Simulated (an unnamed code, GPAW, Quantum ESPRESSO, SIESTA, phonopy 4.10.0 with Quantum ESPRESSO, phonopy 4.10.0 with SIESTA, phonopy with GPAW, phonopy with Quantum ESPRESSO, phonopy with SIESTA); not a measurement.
## RbSrBr3 (Pm-3m): zone-centre modes from displaced atoms

Aim: the zone-centre modes of RbSrBr3 (Pm-3m) from the forces on displaced atoms, in more than one program.

Main program and level: Quantum ESPRESSO 7.5; DFT PBEsol, plane waves, GBRV ultrasoft pseudopotentials (first level).

Report form: the programs' logs are mostly left out.

The structure was built from a prototype and need not be the compound's stable phase.

## Step 1: The structure

Symmetry: Pm-3m, No. 221, cubic system. Conventional cell: a = 6.092 Å, b = 6.092 Å, c = 6.092 Å, α = 90.00°, β = 90.00°, γ = 90.00°. Rb has 12 Br at 4.31 Å nearest. Nearest to Sr lie 6 Br at 3.05 Å. Nearest to Br lie 2 Sr at 3.05 Å and 4 Rb at 4.31 Å. Farther neighbours and most contacts between anions are not listed.

## Step 2: A probe with smearing

A cheap run with smearing and empty bands tells whether the crystal has a gap, which sets the smearing width and the k meshes later on.

This step: DFT PBEsol, scalar-relativistic, plane waves, PAW; PAW set soft_1 (unnamed code).

File input.yaml:

```yaml
crystal:
  lattice:
    - [6.0916, 0.0, 0.0]
    - [0.0, 6.0916, 0.0]
    - [0.0, 0.0, 6.0916]
  atoms:
    - { symbol: Rb, position: [0.0, 0.0, 0.0] }
    - { symbol: Sr, position: [0.5, 0.5, 0.5] }
    - { symbol: Br, position: [0.5, 0.5, 0.0] }
    - { symbol: Br, position: [0.5, 0.0, 0.5] }
    - { symbol: Br, position: [0.0, 0.5, 0.5] }
kpoints:
  mp_grid: { grid: [4, 4, 4] }
hamiltonian:
  xc: pbesol
  pseudopotentials: { kind: paw, paw: { folder: soft_1 }, xc_functional: pbe }
scf:
  occupations: { method: gaussian, width: 0.1 }
output:
  forces: true
  stress: true
  eigenvalues: true
```

Run with:

```sh
dft run input.yaml --threads 4 --pin off --max-ram 9216MiB --backend cpu --events-out ev --progress --plain --runs-dir out
```

It took 1.2 s on 4 threads of Arm Neoverse V2, shared host; peak memory 0.5 GiB; 4.2 s of CPU time.

Numbers from this step:

* pressure: -1.535 GPa
* gap on the k-mesh: 3.719 eV
* volume per atom: 45.21 Å³

A gap of 3.7 eV opens on this mesh, so the crystal is taken as an insulator; the start stands at -1.5 GPa.

## Step 3: Relaxing the cell, Quantum ESPRESSO PBEsol

A level has its own equilibrium cell, which is sought here; levels that aren't relaxed below take the first one's cell. Plane waves with GBRV ultrasoft potentials: the basis doesn't move with the atoms and converges with the cutoff.

This step: DFT PBEsol, plane waves, GBRV ultrasoft pseudopotentials (Quantum ESPRESSO 7.5).

File relax.py:

```python
import os
import numpy as np
from ase.io import read, write
from ase.calculators.espresso import Espresso, EspressoProfile
from ase.constraints import FixSymmetry
from ase.optimize import BFGS
from ase.filters import FrechetCellFilter

def calculator(label):
    return Espresso(profile=EspressoProfile(command='mpirun -n 4 pw.x -nk 4', pseudo_dir=os.path.abspath('pseudo')), directory=label,
                    pseudopotentials={'Rb': 'Rb.upf', 'Sr': 'Sr.upf', 'Br': 'Br.upf'}, kpts=(4, 4, 4),
                    input_data=dict(ecutwfc=54.0, ecutrho=324.0, occupations='smearing', smearing='gaussian', degauss=0.002, conv_thr=1e-10,
                                    mixing_beta=0.7, electron_maxstep=200, tprnfor=True, tstress=True, disk_io='none'))

atoms = read('POSCAR')
atoms.set_constraint(FixSymmetry(atoms, symprec=1e-3))
atoms.calc = calculator('relax')
opt = BFGS(FrechetCellFilter(atoms), trajectory='relax.traj')
if not opt.run(fmax=0.002, steps=80):
    raise RuntimeError('relaxation not converged')
print('cell', atoms.cell.cellpar().round(4), 'volume per atom', round(atoms.get_volume() / len(atoms), 4))
```

File POSCAR:

```
Rb Sr Br
 1.0000000000000000
     6.0915999999999997    0.0000000000000000    0.0000000000000000
     0.0000000000000000    6.0915999999999997    0.0000000000000000
     0.0000000000000000    0.0000000000000000    6.0915999999999997
 Rb  Sr  Br 
   1   1   3
Direct
  0.0000000000000000  0.0000000000000000  0.0000000000000000
  0.5000000000000000  0.5000000000000000  0.5000000000000000
  0.5000000000000000  0.5000000000000000  0.0000000000000000
  0.5000000000000000  0.0000000000000000  0.5000000000000000
  0.0000000000000000  0.5000000000000000  0.5000000000000000
```

Run with:

```sh
python relax.py
```

The steps of the relaxation:

```
step  energy less that of the first step (eV)  volume (Å³)
   1                                   0.0000       226.04
   2                                  -0.0079       225.21
   3                                  -0.1157       200.48
   4                                  -0.1186       204.13
   5                                  -0.1187       203.68
```

```
conventional cell, symmetrised  before  after  change
                         a (Å)   6.092  5.884  -3.4 %
                         b (Å)   6.092  5.884  -3.4 %
                         c (Å)   6.092  5.884  -3.4 %
              volume (Å³/atom)   45.21  40.74  -9.9 %
```

Final coordinates:

```
CELL_PARAMETERS angstrom
5.88365 0.00000 0.00000
0.00000 5.88365 0.00000
0.00000 0.00000 5.88365
ATOMIC_POSITIONS crystal
Rb 0.00000 0.00000 0.00000
Sr 0.50000 0.50000 0.50000
Br 0.50000 0.50000 0.00000
Br 0.50000 0.00000 0.50000
Br 0.00000 0.50000 0.50000
```

Worked out from the results:

- volume per atom: 40.74 Å³

The cutoff is raised for this step, since the stress converges more slowly than the forces and a low one would shrink the cell.

## Step 4: Displaced cells, Quantum ESPRESSO PBEsol (own cell)

At the zone centre all cells move alike, so single atoms of the unit cell are moved, by 0.03 Å along the few directions that symmetry leaves unlike.

File forces.py:

```python
import os
import numpy as np
from ase.io import read, write
from ase.calculators.espresso import Espresso, EspressoProfile
from glob import glob

def calculator(label):
    return Espresso(profile=EspressoProfile(command='mpirun -n 4 pw.x -nk 4', pseudo_dir=os.path.abspath('pseudo')), directory=label,
                    pseudopotentials={'Rb': 'Rb.upf', 'Sr': 'Sr.upf', 'Br': 'Br.upf'}, kpts=(4, 4, 4),
                    input_data=dict(ecutwfc=40.0, ecutrho=240.0, occupations='smearing', smearing='gaussian', degauss=0.002, conv_thr=1e-10,
                                    mixing_beta=0.7, electron_maxstep=200, tprnfor=True, tstress=False, disk_io='none'))

forces = []
for name in sorted(glob('POSCAR-*')):
    atoms = read(name, format='vasp')
    atoms.calc = calculator(name.replace('POSCAR', 'disp'))
    forces.append(atoms.get_forces())
    print(name, 'energy', round(atoms.get_potential_energy(), 6), 'eV  largest force', round(float(abs(forces[-1]).max()), 5), 'eV/A', flush=True)
np.save('forces.npy', np.array(forces))
```

File POSCAR:

```
Rb Sr Br
 1.0000000000000000
     5.8836497000000003    0.0000000000000000    0.0000000000000000
     0.0000000000000000    5.8836497000000003    0.0000000000000000
     0.0000000000000000    0.0000000000000000    5.8836497000000003
 Rb  Sr  Br 
   1   1   3
Direct
  0.0000000000000000  0.0000000000000000  0.0000000000000000
  0.5000000000000000  0.5000000000000000  0.5000000000000000
  0.5000000000000000  0.5000000000000000  0.0000000000000000
  0.5000000000000000  0.0000000000000000  0.5000000000000000
  0.0000000000000000  0.5000000000000000  0.5000000000000000
```

File displace.py:

```python
import phonopy
from phonopy.interface.calculator import read_crystal_structure, write_supercells_with_displacements

cell, info = read_crystal_structure('POSCAR', interface_mode='vasp')
ph = phonopy.Phonopy(cell, supercell_matrix=[1, 1, 1], primitive_matrix='P')
ph.generate_displacements(distance=0.03)
write_supercells_with_displacements('vasp', ph.supercell, ph.supercells_with_displacements)
ph.save('phonopy_disp.yaml')
print(len(ph.supercells_with_displacements), 'displaced supercells of', len(ph.supercell), 'atoms')
```

Run with:

```sh
python displace.py
python forces.py
```

The largest force components lie between 0.0067 and 0.14 eV/Å. The forces are taken at 40 Ry, well under the cutoff of the relaxation, so they carry a larger basis error.

## Step 5: Force constants by phonopy, Quantum ESPRESSO PBEsol (own cell)

Forces over shifts give the constants, symmetry fills in the rest, and the drift of the forces is removed so that the acoustic modes vanish at Γ.

File phonons.py:

```python
import numpy as np
import phonopy

ph = phonopy.load('phonopy_disp.yaml', produce_fc=False, is_nac=False)
f = np.load('forces.npy')
ph.forces = f - f.mean(axis=1, keepdims=True)
ph.produce_force_constants()
ph.symmetrize_force_constants()
ph.run_qpoints([[0, 0, 0]])
print('THz', np.round(ph.qpoints.frequencies[0], 3))
ph.set_irreps([0, 0, 0], degeneracy_tolerance=0.05)
ph.show_irreps()
```

Run with:

```sh
python phonons.py
```

Numbers from this step:

- highest optical zone-centre mode (no LO-TO term): 178.2 cm⁻¹
- lowest optical zone-centre mode: -35.63 cm⁻¹

No LO-TO term; unit eigenvectors of the mass-weighted matrix. The modes at Γ (shares of kinetic energy by element, %) (negative means imaginary):

```
mode  frequency (cm⁻¹)  symmetry  Rb %  Sr %  Br %
   1             -35.6       T1u    69     0    31
   2             -35.6       T1u    69     0    31
   3             -35.6       T1u    69     0    31
   4             -15.0       T2u     0     0   100
   5             -15.0       T2u     0     0   100
   6             -15.0       T2u     0     0   100
   7               0.0       T1u    21    21    58
   8               0.0       T1u    21    21    58
   9               0.0       T1u    21    21    58
  10              51.0       T1u    10    37    53
  11              51.0       T1u    10    37    53
  12              51.0       T1u    10    37    53
  13             178.2       T1u     0    42    58
  14             178.2       T1u     0    42    58
  15             178.2       T1u     0    42    58
```

Displacements in mode 1 (-35.6 cm⁻¹), the largest set to 1:
```
Rb1  1.00  0.00  0.00
Sr2 -0.03  0.00  0.00
Br3 -0.49  0.00  0.00
Br4 -0.49  0.00  0.00
Br5 -0.07  0.00  0.00
```

Displacements in mode 14 (178.2 cm⁻¹), the largest set to 1:
```
Rb1  0.00  0.00  0.00
Sr2 -0.81  0.00  0.00
Br3 -0.05  0.00  0.00
Br4 -0.05  0.00  0.00
Br5  1.00  0.00  0.00
```

The lowest optical mode at Γ is imaginary, 36i cm⁻¹.

## Step 6: The level's own cell, SIESTA PBEsol SZP

A level has its own equilibrium cell, which is sought here; levels that aren't relaxed below take the first one's cell. Strictly confined atomic orbitals (SZP) keep the basis small; forces then carry an error of the basis and a ripple from the real-space grid.

This step: DFT PBEsol, numerical atomic orbitals (SZP), PseudoDojo norm-conserving pseudopotentials converted to PSML (SIESTA 5.4.2).

File relax.py:

```python
import os
import numpy as np
from ase.io import read, write
from ase.units import Rydberg
from ase.calculators.siesta import Siesta
from ase.calculators.siesta.parameters import Species
from ase.constraints import FixSymmetry
from ase.optimize import BFGS
from ase.filters import FrechetCellFilter

def calculator(label):
    return Siesta(label='siesta', directory=label, command='mpirun -n 4 siesta < PREFIX.fdf > PREFIX.out', xc='PBEsol', basis_set='SZP',
                  energy_shift=0.002 * Rydberg, mesh_cutoff=800 * Rydberg, spin='non-polarized', pseudo_path=os.path.abspath('pseudo'), symlink_pseudos=True,
                  species=[Species(symbol=e, basis_set='SZP', pseudopotential=e + '.psml') for e in ['Rb', 'Sr', 'Br']],
                  fdf_arguments={'kgrid.MonkhorstPack': ['4 0 0 0.0', '0 4 0 0.0', '0 0 4 0.0'], 'SCF.DM.Tolerance': 1e-6, 'MaxSCFIterations': 200, 'SCF.MustConverge': True,
                                 'ElectronicTemperature': '0.01 eV', 'SCF.Mixer.Weight': 0.2, 'SCF.Mixer.History': 8, 'Diag.ParallelOverK': True,
                                 'Grid.CellSampling': ['0.5 0.5 0.0', '0.5 0.0 0.5', '0.0 0.5 0.5']})

atoms = read('POSCAR')
atoms.set_constraint(FixSymmetry(atoms, symprec=1e-3))
atoms.calc = calculator('relax')
opt = BFGS(FrechetCellFilter(atoms), trajectory='relax.traj')
if not opt.run(fmax=0.002, steps=80):
    raise RuntimeError('relaxation not converged')
print('cell', atoms.cell.cellpar().round(4), 'volume per atom', round(atoms.get_volume() / len(atoms), 4))
```

POSCAR is that of step 4.

Run with:

```sh
python relax.py
```

Hardware: 4 MPI ranks.

Step by step:

```
step  energy less that of the first step (eV)  volume (Å³)
   1                                   0.0000       203.68
   2                                  -0.0146       204.71
   3                                  -0.1482       223.69
   4                                  -0.1501       226.23
   5                                  -0.1501       226.51
```

```
conventional cell, symmetrised  before  after   change
                         a (Å)   5.884  6.096   +3.6 %
                         b (Å)   5.884  6.096   +3.6 %
                         c (Å)   5.884  6.096   +3.6 %
              volume (Å³/atom)   40.74  45.30  +11.2 %
```

Final coordinates:

```
CELL_PARAMETERS angstrom
6.09573 0.00000 0.00000
0.00000 6.09573 0.00000
0.00000 0.00000 6.09573
ATOMIC_POSITIONS crystal
Rb 0.00000 0.00000 0.00000
Sr 0.50000 0.50000 0.50000
Br 0.50000 0.50000 0.00000
Br 0.50000 0.00000 0.50000
Br 0.00000 0.50000 0.50000
```

Worked out from the results:

* volume per atom: 45.30 Å³

Its volume is 11.2 % above that of the first level, more than one functional should allow: the basis or the potentials of one of the two are at fault.

## Step 7: Displaced cells, SIESTA PBEsol SZP (own cell)

File forces.py:

```python
import os
import numpy as np
from ase.io import read, write
from ase.units import Rydberg
from ase.calculators.siesta import Siesta
from ase.calculators.siesta.parameters import Species
from glob import glob

def calculator(label):
    return Siesta(label='siesta', directory=label, command='mpirun -n 4 siesta < PREFIX.fdf > PREFIX.out', xc='PBEsol', basis_set='SZP',
                  energy_shift=0.002 * Rydberg, mesh_cutoff=800 * Rydberg, spin='non-polarized', pseudo_path=os.path.abspath('pseudo'), symlink_pseudos=True,
                  species=[Species(symbol=e, basis_set='SZP', pseudopotential=e + '.psml') for e in ['Rb', 'Sr', 'Br']],
                  fdf_arguments={'kgrid.MonkhorstPack': ['4 0 0 0.0', '0 4 0 0.0', '0 0 4 0.0'], 'SCF.DM.Tolerance': 1e-6, 'MaxSCFIterations': 200, 'SCF.MustConverge': True,
                                 'ElectronicTemperature': '0.01 eV', 'SCF.Mixer.Weight': 0.2, 'SCF.Mixer.History': 8, 'Diag.ParallelOverK': True,
                                 'Grid.CellSampling': ['0.5 0.5 0.0', '0.5 0.0 0.5', '0.0 0.5 0.5']})

forces = []
for name in sorted(glob('POSCAR-*')):
    atoms = read(name, format='vasp')
    atoms.calc = calculator(name.replace('POSCAR', 'disp'))
    forces.append(atoms.get_forces())
    print(name, 'energy', round(atoms.get_potential_energy(), 6), 'eV  largest force', round(float(abs(forces[-1]).max()), 5), 'eV/A', flush=True)
np.save('forces.npy', np.array(forces))
```

File POSCAR:

```
Rb Sr Br
 1.0000000000000000
     6.0957338999999973    0.0000000000000000    0.0000000000000000
     0.0000000000000000    6.0957338999999973    0.0000000000000000
     0.0000000000000000    0.0000000000000000    6.0957338999999973
 Rb  Sr  Br 
   1   1   3
Direct
  0.0000000000000000  0.0000000000000000  0.0000000000000000
  0.5000000000000000  0.5000000000000000  0.5000000000000000
  0.5000000000000000  0.5000000000000000  0.0000000000000000
  0.5000000000000000  0.0000000000000000  0.5000000000000000
  0.0000000000000000  0.5000000000000000  0.5000000000000000
```

displace.py is that of step 4.

Run with:

```sh
python displace.py
python forces.py
```

Worked out from the results:

| Property | Result |
| --- | --- |
| net force left over, by displaced cell | 0, 6.00e-5, 3.00e-5 eV/Å |

The largest force components lie between 0.0069 and 0.16 eV/Å.

## Step 8: From forces to phonons, SIESTA PBEsol SZP (own cell)

phonons.py is that of step 5.

Run with:

```sh
python phonons.py
```

Worked out from the results:

| Quantity | Value |
| --- | --- |
| highest optical zone-centre mode (no LO-TO term) | 193.1 cm⁻¹ |
| lowest optical zone-centre mode | -34.6 cm⁻¹ |

No LO-TO term; unit eigenvectors of the mass-weighted matrix. The modes at Γ (shares of kinetic energy by element, %) (negative means imaginary):

```
mode  frequency (cm⁻¹)  symmetry  Rb %  Sr %  Br %
   1             -34.6       T1u    61     0    39
   2             -34.6       T1u    61     0    39
   3             -34.6       T1u    61     0    39
   4             -24.4       T2u     0     0   100
   5             -24.4       T2u     0     0   100
   6             -24.4       T2u     0     0   100
   7               0.0       T1u    21    21    58
   8               0.0       T1u    21    21    58
   9               0.0       T1u    21    21    58
  10              47.9       T1u    18    36    46
  11              47.9       T1u    18    36    46
  12              47.9       T1u    18    36    46
  13             193.1       T1u     0    42    58
  14             193.1       T1u     0    42    58
  15             193.1       T1u     0    42    58
```

The highest optical mode goes from 178 cm⁻¹ in the first level to 193 cm⁻¹, in a cell 11.2 % larger.

## Step 9: The two compared: Quantum ESPRESSO PBEsol GBRV ultrasoft 40 (own cell) and SIESTA PBEsol SZP (own cell)

Both runs label their modes, so like is set beside like.

Worked out from the results:

```yaml
root_mean_square_difference: 8.91 cm⁻¹
largest_difference: 14.82 cm⁻¹
```

Optical modes, paired by symmetry label. Frequencies side by side, by row:

```
q (reciprocal lattice)  mode  Quantum ESPRESSO PBEsol GBRV ultrasoft 40 (own cell) (cm⁻¹)  SIESTA PBEsol SZP (own cell) (cm⁻¹)
                 0 0 0     1                                                       -35.63                                -34.6
                 0 0 0     2                                                       -35.63                                -34.6
                 0 0 0     3                                                       -35.63                                -34.6
                 0 0 0     4                                                       -15.04                               -24.37
                 0 0 0     5                                                       -15.04                               -24.37
                 0 0 0     6                                                       -15.04                               -24.37
                 0 0 0    10                                                        50.95                                47.85
                 0 0 0    11                                                        50.95                                47.85
                 0 0 0    12                                                        50.95                                47.85
                 0 0 0    13                                                        178.2                                193.1
                 0 0 0    14                                                        178.2                                193.1
                 0 0 0    15                                                        178.2                                193.1
```

The largest difference on the solved modes is 14.8 cm⁻¹, 8.3 % of the first level's highest frequency, on a mode that goes from 178 to 193 cm⁻¹.

[end of part 1 of 2]

[Host names and launcher messages were left out of these logs when they were recorded.]

[Logs are printed without paths, hosts, clocks, repeated set-up lines and the standing remarks that a program may print on its own settings, such as how far it seeks lower states.]

[Hosts, paths, dates, database ids (printed as entryN), source tags and the programs' standing remarks are cut or masked in the printed files.]
